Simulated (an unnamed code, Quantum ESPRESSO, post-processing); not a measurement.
# F-SiC-H chair, 1 layer: response to a perpendicular field, part 2 of 2

How does F-SiC-H chair, 1 layer respond to a gate-like field without added charge?

Quantum ESPRESSO 7.5; plane-wave DFT, PBE, GBRV ultrasoft pseudopotentials; geometry and cross-check by the unnamed code with PAW datasets.

So far. Step 13 (Band structure: field -0.2 V/Å): Along this path the valence top lies at Γ and the conduction bottom at Γ. Step 14 (Density by pp.x): The density integrates to 16.000 electrons, as the 16 of the input ask.

## (16) Charge moved by a field of 0.2 V/Å

Read from the output:

| Property | Result |
| --- | --- |
| largest charge moved across a plane | 0.001072 e/Å² |
| dipole step | -0.6466 eV |

The planar mean oscillates, so the rows of the table below give means over windows of 1 Å about each position, cut where the curve ends. Its maxima inside the range that stand out by 2 % of the span (Å: e/Å³): 8.4: 7.4e-4, 9.6: 4.6e-4, 11.1: 2.8e-4, 11.9: -2.5e-4. Its minima: 9.2: 5.0e-5, 10.3: -7.4e-4, 11.7: -4.0e-4, 12.3: -7.0e-4.

The planar mean by z; means over each step:

| z (Å) | planar mean (e/Å³) |
| --- | --- |
| 3 | 9.7e-9 |
| 4 | 1.0e-7 |
| 5 | 1.1e-6 |
| 6 | 1.3e-5 |
| 7 | 1.1e-4 |
| 8 | 5.5e-4 |
| 9 | 2.7e-4 |
| 10 | -2.1e-4 |
| 11 | -9.0e-6 |
| 12 | -4.6e-4 |
| 13 | -2.6e-4 |
| 14 | -1.6e-5 |
| 15 | -6.2e-7 |
| 16 | -2.1e-8 |

Running integral, electrons below z against z:

z (Å), running integral, electrons below z (e/Å²) and a bar:
```
      4.0    0.00000 
      4.5    0.00000 
      5.0    0.00000 
      5.5    0.00000 
      6.0    0.00000 
      6.5    0.00002 
      7.0    0.00005 #
      7.5    0.00014 ####
      8.0    0.00037 ###########
      8.5    0.00072 #####################
      9.0    0.00088 ##########################
      9.5    0.00097 ############################
     10.0    0.00103 ##############################
     10.5    0.00070 #####################
     11.0    0.00068 ####################
     11.5    0.00071 #####################
     12.0    0.00055 ################
     12.5    0.00024 #######
     13.0    0.00006 ##
     13.5    0.00001 
     14.0    0.00000 
     14.5    0.00000 
     15.0    0.00000
```

## (17) Polarisability from the dipole between 0 and 0.1 V/A

This step gave:

```
change of slope in the vacuum : 0.10000 eV/Å
polarisability a cell         : 2.173 Å³
sheet polarisability 4πα/A    : 3.220 Å
```

Change of the potential energy, second field less first against z:

| z (Å) | change of the potential energy, second field less first (eV) |
| --- | --- |
| 0 | -0.411 |
| 1 | -0.740 |
| 2 | -0.640 |
| 3 | -0.540 |
| 4 | -0.440 |
| 5 | -0.340 |
| 6 | -0.240 |
| 7 | -0.141 |
| 8 | -0.0546 |
| 9 | -0.0134 |
| 10 | -4.2e-4 |
| 11 | 0.0289 |
| 12 | 0.0672 |
| 13 | 0.141 |
| 14 | 0.238 |
| 15 | 0.338 |
| 16 | 0.438 |
| 17 | 0.538 |
| 18 | 0.638 |
| 19 | 0.738 |
| 20 | 0.338 |

## (18) Dipole against field

The dipole along the normal, dipole moment by applied field:

| applied field (V/Å) | dipole along the normal, dipole moment (e·Å) |
| --- | --- |
| -0.200 | -0.234 |
| 0.000 | -0.204 |
| 0.100 | -0.189 |
| 0.200 | -0.173 |

## (19) Cross-check with the unnamed code: field 0.1 V/Å

As a check, the same structure is run in the unnamed code.

Level of this step: plane-wave DFT, PBE, unnamed-code PAW (unnamed code).

input.yaml reads:

```yaml
crystal:
  lattice:
    - [3.1294429953, 0.0, 0.0]
    - [-1.5647214976, 2.7101771336, 0.0]
    - [0.0, 0.0, 20.3733333333]
  atoms:
    - { symbol: H, position: [0.6666666667, 0.3333333333, 0.4184173541] }
    - { symbol: C, position: [0.6666666667, 0.3333333333, 0.4727681452] }
    - { symbol: Si, position: [0.3333333333, 0.6666666667, 0.5002246132] }
    - { symbol: F, position: [0.3333333333, 0.6666666667, 0.5786487879] }
kpoints:
  mp_grid: { grid: [12, 12, 1] }
hamiltonian:
  xc: pbe
scf:
  occupations: { method: fermi_dirac, width: 0.054 }
  convergence: { dr2_threshold: 1.0e-09 }
efield:
  axis: 3
  dipole_correction: true
  ramp_position: 0.97
  ramp_width: 0.04
  amplitude: 0.1
output:
  write_potential: true
  write_density: true
  volumetric_format: npy
```

The run is started by

```sh
dft run input.yaml --threads 2 --pin off --max-ram 4096MiB --backend cpu --events-out ev --progress --plain --runs-dir out
```

Elapsed: 2.9 s, on 2 threads of Arm Neoverse V2, shared host; peak memory 0.34 GiB.

Read from the output:

```
free energy             : -1712.5420 eV
Fermi energy            : -2.286 eV
gap by band count       : 3.350 eV
dipole along the normal : -0.1849 e·Å
```

At 0.1 V/Å the unnamed code's dipole is -0.1849 e Å against -0.1887 from pw.x.

## (20) Cross-check with the unnamed code: field -0.1 V/Å

input.yaml is the input of step 19 with these lines changed:

```diff
@@ -22,3 +22,3 @@
   ramp_width: 0.04
-  amplitude: 0.1
+  amplitude: -0.1
 output:
```

Wall time 2.9 s (2 threads); peak memory 0.35 GiB.

Numbers from this step:

| Property | Result |
| --- | --- |
| free energy | -1712.5820 eV |
| Fermi energy | -2.108 eV |
| gap by band count | 3.703 eV |
| dipole along the normal | -0.2152 e·Å |

## (21) Dipole against field, the unnamed code

Dipole along the normal, dipole moment against applied field:

| applied field (V/Å) | dipole along the normal, dipole moment (e·Å) |
| --- | --- |
| -0.1000 | -0.215 |
| 0.0000 | -0.200 |
| 0.1000 | -0.185 |

## (22) Ground state, with conv_thr = 0.0001

A sensitivity test on the input.

Level of this step: plane-wave DFT, PBE, GBRV ultrasoft pseudopotentials (Quantum ESPRESSO 7.5).

f1.w0.in reads:

```
&control
  prefix = 'f1.w0'
  outdir = './out'
  pseudo_dir = './pseudo'
  calculation = 'scf'
  tprnfor = .true.
  tefield = .true.
  dipfield = .true.
/
&system
  ibrav = 0
  nat = 4
  ntyp = 4
  ecutwfc = 40
  ecutrho = 200
  occupations = 'smearing'
  smearing = 'fd'
  degauss = 0.004
  edir = 3
  emaxpos = 0.97
  eopreg = 0.04
  eamp = 0.00194469
/
&electrons
  conv_thr = 0.0001
  mixing_beta = 0.4
  electron_maxstep = 120
  mixing_mode = 'plain'
/
ATOMIC_SPECIES
  H   1.0080  h_pbe_v1.4.uspp.F.UPF
  C   12.0110  c_pbe_v1.2.uspp.F.UPF
  Si  28.0850  si_pbe_v1.uspp.F.UPF
  F   18.9984  f_pbe_v1.4.uspp.F.UPF
CELL_PARAMETERS angstrom
  3.12944299525830 0.00000000000000 0.00000000000000
  -1.56472149762915 2.71017713358895 -0.00000000000000
  0.00000000000000 -0.00000000000000 20.37333333330000
ATOMIC_POSITIONS crystal
  H   0.666666666667 0.333333333333 0.418417354066
  C   0.666666666667 0.333333333333 0.472768145245
  Si  0.333333333333 0.666666666667 0.500224613243
  F   0.333333333333 0.666666666667 0.578648787947
K_POINTS automatic
  12 12 1 0 0 0
```

The run is started by

```sh
OMP_NUM_THREADS=1 mpirun -n 2 pw.x -nk 2 -in f1.w0.in > f1.w0.out
```

The changed values were drawn from a wide range, not chosen for quality; the comparison shows what they did here together.

Beside the run it was changed from:

| quantity | this run | unchanged run | difference |
| --- | --- | --- | --- |
| dipole along the normal (e·Å) | -0.1890 | -0.1887 | -3.1e-4 |
| free energy (eV) | -966.3771 | -966.3772 | 7.1e-5 |
| SCF iterations | 6 | 7 |  |

The free energy moves by +0.018 meV an atom.

This run starts from superposed atoms, the unchanged one from a saved density, so their iteration counts don't compare.

The physical values in this table move by up to 0.17 %.

## (23) Worked from the printed numbers

α = Δp/E = (-0.18871 − (-0.20380)) e Å / 0.1 V/Å = 0.1509 e Å²/V; times e/(4πε₀) = 14.40 V Å this is 2.173 Å³. With A = 8.481 Å², 4πα/A = 3.220 Å.

## (24) Outcome

```
polarisability along the normal, a cell    : 2.17 Å³
sheet polarisability 4πα/A                 : 3.22 Å
dipole without a field                     : -0.204 e·Å
Kohn-Sham ionisation potential, upper face : 8.71 eV
gap along the path at 0 V/Å                : 3.50 eV
gap along the path at 0.2 V/Å              : 3.00 eV
gap along the path at -0.2 V/Å             : 3.84 eV
```

**Reading.** The sheet answers a field with a polarisability of 2.17 Å³ a cell, or 4πα/A = 3.22 Å (PBE, GBRV ultrasoft). In pw.x the dipole follows the field linearly over the range tried. A perfect conductor 3.22 Å thick would screen alike; the outer atoms lie 3.26 Å apart. At 0.1 V/Å the sheet takes 0.322 eV off the potential drop. At 0.2 V/Å the gap along the path goes from 3.50 to 3.00 eV. Quantum ESPRESSO and the unnamed code give 2.173 and 2.178 Å³ for the polarisability (pw.x from 0 and 0.1 V/Å, the unnamed code from ±0.1 V/Å), which agree. The ions stay at their zero-field places, so this is the electrons' response alone. Semilocal gaps are too small, and in strong fields empty levels can belong to the vacuum.

[Logs are printed without paths, hosts, clocks, repeated set-up lines and the standing remarks that a program may print on its own settings, such as how far it seeks lower states.]

[Hosts, paths, dates, database ids (printed as entryN), source tags and the programs' standing remarks are cut or masked in the printed files.]

[Maps of the electrostatic potential energy from the unnamed code leave out the sawtooth potential of an applied field or a dipole correction, so their vacuum need not be flat; planar profiles and work functions include it.]
